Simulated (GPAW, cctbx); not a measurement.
# Bonding in LiTi as X-rays see it

Question: by how much does bonding change the X-ray structure factors of LiTi, how firmly does DFT give the change, and what does a routine refinement make of it?

The start was made by putting kin elements into a known structure type; the compound need not exist, or be stable, in this form. All numbers below are calculated.

## 1. Relax the structure

The density hangs on the geometry, so cell and atoms are relaxed first, with the symmetry held. The cutoff is set higher than for the density because stress converges slowly with plane waves.

Settings: GPAW 26.7.0, PBE, 670 eV, 6×6×6 k-points, Fermi–Dirac width 0.1 eV, BFGS to 0.03 eV/Å.

```text
cell
1.0
     2.178500000    1.257757561    1.797666667
    -2.178500000    1.257757561    1.797666667
     0.000000000   -2.515515123    1.797666667
Ti Li
1 1
Direct
0.000000000 0.000000000 0.000000000
0.500000000 0.500000000 0.500000000
```

```console
$ OMP_NUM_THREADS=1 mpirun -n 4 gpaw python run.py > gpaw.log
```

```text
BFGS:    0       -7.553615        0.563390
BFGS:    1       -7.566140        0.485147
BFGS:    2       -7.605884        0.045311
BFGS:    3       -7.606517        0.028353
cell  3.1805 3.1805 3.1805  89.81 89.81 89.81
volume 32.171 A^3, largest force 0.000 eV/A, largest stress 0.28 GPa
```

After 3 steps the volume has changed by +8.9 % and the energy by -0.053 eV; the largest stress left is 0.28 GPa. It took 7.7 s on 4 cores of Arm Neoverse V2 (shared host), peak memory 0.66 GiB.

Relaxed structure: R-3m (no. 166), a = 4.4904 Å, b = 4.4904 Å, c = 5.5270 Å, α = 90.00°, β = 90.00°, γ = 120.00°.

```csv
atom,mult.,x,y,z
Ti1,3,0,0,0
Li1,3,1/3,2/3,1/6
```

## 2. The all-electron density

X-rays see the whole electron density, so the PAW density is rebuilt with its core regions. Subtracting spherical free atoms from the same code cancels the cores and leaves the deformation density Δρ, the part due to bonding.

Settings: PBE, 550 eV, 7×7×7 k-points, Fermi–Dirac width 0.1 eV; primitive cell of 2 atoms.

```console
$ OMP_NUM_THREADS=1 mpirun -n 4 gpaw python run.py > gpaw.log
```

```text
|iter:   1|       0s |   -8.325145 | -0.32 |       |
|iter:   2|       0s |   -8.031831 | -1.88 | -0.96 |
|iter:   3|       0s |   -7.530072 | -0.63 | -1.04 |
...
|iter:   7|       1s |   -7.538456c| -5.33 | -3.47 |
|iter:   8|       2s |   -7.538456c| -6.58 | -4.21c|
|iter:   9|       2s |   -7.538457c| -7.53c| -4.87c|
```

```text
grid (36, 36, 36)  electrons 25.000  moved by bonding 0.223 e
deformation density beyond 0.5 A of the nuclei: max 0.118, min -0.117 e/A^3
atom        x       y       z   Voronoi charge  moment
Ti1    0.0000  0.0000  0.0000      0.123       0.00
Li2    0.5000  0.5000  0.5000     -0.123       0.00
mean inner potential of superposed free atoms 17.414 V
total magnetic moment 0.000 muB
```

Deformation density in a plane through the shortest contact of the Ti atom at the origin, in 0.01 e/Å³ (clipped at ±99); x from -1.6 to 4.4 Å, y from 2.4 down to -2.4 Å:

```text
  .  -5  -3   0   0  -1   .   .  -1   0  -1  -4  -8   .   .  -5
  4   1  -1   1   1   0  -1  -1   1   1   0  -2  -5  -8   5   0
 -1   1   1   1   1   0   0   1   2   2   1   0  -3  -3   0   1
  1   1   1   0  -1  -2   0   1   2   2   2   0   0   0   1   1
  1   1   0   1  -4  -5  -2   1   2   2   1   0   0   1   1   1
  0  -1  -2   8   .  -6  -4  -1   0   0  -1   .  -1   0   0  -1
  0  -2  -6   .   .   .  -7  -2   0  -1   .   .   .   0   0  -2
  1  -1  -3  -6   .   9  -2  -1   0   0  -1   .  -1   0   0  -1
  2   1  -2  -5  -4   1   0   1   1   1   0   0   1   2   2   0
  2   1   0  -2  -1   0   1   1   1   0   0   1   2   2   2   1
  2   1   0   0   1   1   1   1  -1  -3  -2   0   2   2   2   1
  1  -1  -1   0   1   1   0   0   5  -8  -5  -2   0   1   0  -1
 -1   .   .  -1   0   0  -3  -5   .   .  -7  -4  -1   0  -1   .
```

Atoms in or within 0.15 Å of the plane: Ti (0.0, 0.0), Li (2.8, 0.0) Å. Dots mark points within about 0.45 Å of a nucleus; large values next to them are atomic features.

Li gains most (-0.12 e) and Ti loses most (+0.12 e), which isn't the order of electronegativity: valence and coordination count too, and Voronoi cells cut space at the midplane whatever the atoms' sizes. Along the shortest contact from the Ti atom at the map's origin, Ti–Li at 2.75 Å, Δρ is -0.01 e/Å³ at the midpoint: little piles up between the atoms, as is usual in a metallic crystal, which this run finds. At the midpoints of other shortest contacts it is +0.03 (Li–Li, 3.18 Å) and +0.01 (Ti–Ti, 3.18 Å) e/Å³. Point values carry grid noise of about 0.01 e/Å³. The run needed 9 iterations, 4.8 s.

## 3. From the density to structure factors

The Fourier components of Δρ, added to those of the free atoms, give the static X-ray structure factors; the Mott–Bethe relation turns them into the Fourier components V of the potential that fast electrons feel.

```text
static structure factors of the conventional cell: F in electrons, V (Mott-Bethe) in volts
   h  k  l      d  |F| table  |F| free   |F| DFT   change   |V| free  |V| DFT  change %
   1  0  1  3.1804    46.569    46.492    46.144   -0.348     5.048    5.215      3.3
   1  0 -2  2.2526    51.224    51.050    50.726   -0.324     5.772    5.850      1.4
   1  1  0  2.2452    51.154    50.980    50.660   -0.320     5.750    5.827      1.3
   0  0  3  1.8423    37.171    37.105    37.079   -0.026     3.207    3.211      0.1
   2  0 -1  1.8342    37.080    37.016    36.987   -0.029     3.193    3.198      0.1
   2  0  2  1.5902    42.907    42.850    43.017    0.166     3.861    3.841     -0.5
   1  1  3  1.4242    31.611    31.650    31.661    0.011     2.442    2.441     -0.0
   2  1  1  1.4205    31.553    31.592    31.601    0.009     2.435    2.434     -0.0
   1  0  4  1.3020    37.491    37.495    37.481   -0.014     3.019    3.021      0.0
   2  1 -2  1.2977    37.400    37.405    37.388   -0.017     3.007    3.008      0.0
   3  0  0  1.2963    37.370    37.375    37.359   -0.017     3.002    3.004      0.0
   2  0 -4  1.1263    33.560    33.599    33.565   -0.034     2.494    2.496      0.1
   2  2  0  1.1226    33.472    33.512    33.477   -0.035     2.483    2.485      0.1
   1  0 -5  1.0633    25.449    25.568    25.465   -0.103     1.688    1.693      0.3
```

The largest X-ray change is -0.35 e on 101, 0.7 % of |F|. For electrons V goes as (Z − F)/g², so a change of F counts against Z − F, which is small at low angle and wherever the atoms' terms cancel: |V| of 101 moves by +3.3 % (5.05 to 5.21 V) against -0.7 % in |F|. The last three rows change by 0.10 e or less, against 0.35 e at the top: the effect is concentrated at low angle. The tabulated Hartree–Fock atoms differ from the free DFT atoms by up to 0.17 e, so the choice of reference atom matters too.

## 4. The functional ladder

The same geometry is run with other functionals, to see whether the bonding signal is larger than the spread between approximations. Free atoms are LDA for LDA and PBE otherwise. Any other changed setting is in the row's label.

| run | ΔF 101 (e) | ΔF 1 0 -2 (e) | ΔF 110 (e) | q(Li) (e) | moved (e) | time |
| --- | --- | --- | --- | --- | --- | --- |
| PBE | -0.348 | -0.324 | -0.320 | -0.123 | 0.223 | 4.8 s |
| LDA | -0.323 | -0.293 | -0.290 | -0.113 | 0.201 | 4.4 s |
| revPBE | -0.348 | -0.325 | -0.321 | -0.126 | 0.236 | 4.7 s |

At the base's settings ΔF(101) spans -0.348 to -0.323 e, a spread of 7 % of the PBE value; over the three listed reflections the spread is at most 10 %, so sign and size hold across the functionals. Times are from shared hosts.

## 5. Refining ordinary atoms against data with bonding

Routine crystallography fits spherical atoms. To see the bias, intensities are simulated from tabulated atoms plus the DFT change ΔF, so that bonding alone can misfit (1436 reflections of the full sphere, merged to the counts below, to 0.45 Å, 0.5 % proportional noise plus counting noise, assumed isotropic U as listed, Δρ smeared by the mean U) and refined with cctbx over different ranges.

```csv
range,data,R1,GooF,U Ti1 (true 0.0097),U Li1 (true 0.0152),largest shift (Å),"Δρ max, min (e/Å³)"
all data,150,0.0029,1.32,0.0097,0.0149,0.0000,"0.09, -0.09"
"low resolution, d > 0.84",30,0.0028,1.98,0.0096,0.0149,0.0000,"0.03, -0.05"
"high order, d < 0.75",112,0.0029,1.03,0.0097,0.0150,0.0000,"0.08, -0.05"
"occupancies free, d > 0.7",46,0.0029,1.83,0.0096,0.0148,0.0000,"0.04, -0.08"
```

With all data GooF is 1.32, so the misfit of spherical atoms stands above the noise; the top residual peak lies 0.54 Å from Ti and 2.47 Å from Li. No U is off by more than 3 s.u. at low resolution. Symmetry fixes every coordinate, so the shifts are zero by construction. With Ti1 held at 1 and the scale free, the other occupancies refine to Li1 0.999(0.010), within three s.u. of full.

## 6. Answer

Bonding moves 0.22 e in the primitive cell of LiTi and changes the structure factors of the conventional cell in the table above by at most 0.35 e (101, 0.7 %). The shortest bond, Ti–Li, has Δρ = -0.01 e/Å³ at its midpoint, with no localised bond charge. At the base's settings ΔF(101) spans -0.348 to -0.323 e, a spread of 7 % of the PBE value; over the three listed reflections the spread is at most 10 %, so sign and size hold across the functionals. With all data GooF is 1.32, so the misfit of spherical atoms stands above the noise. Limits: static density, frozen cores, no spin–orbit coupling.

[Outputs are excerpts: Python notices, other lines and further rows are left out; steps that failed or that the build refused (PBEsol, TPSS) are not shown.]

[Logs are printed without paths, hosts, clocks, repeated set-up lines and the standing remarks that a program may print on its own settings, such as how far it seeks lower states.]
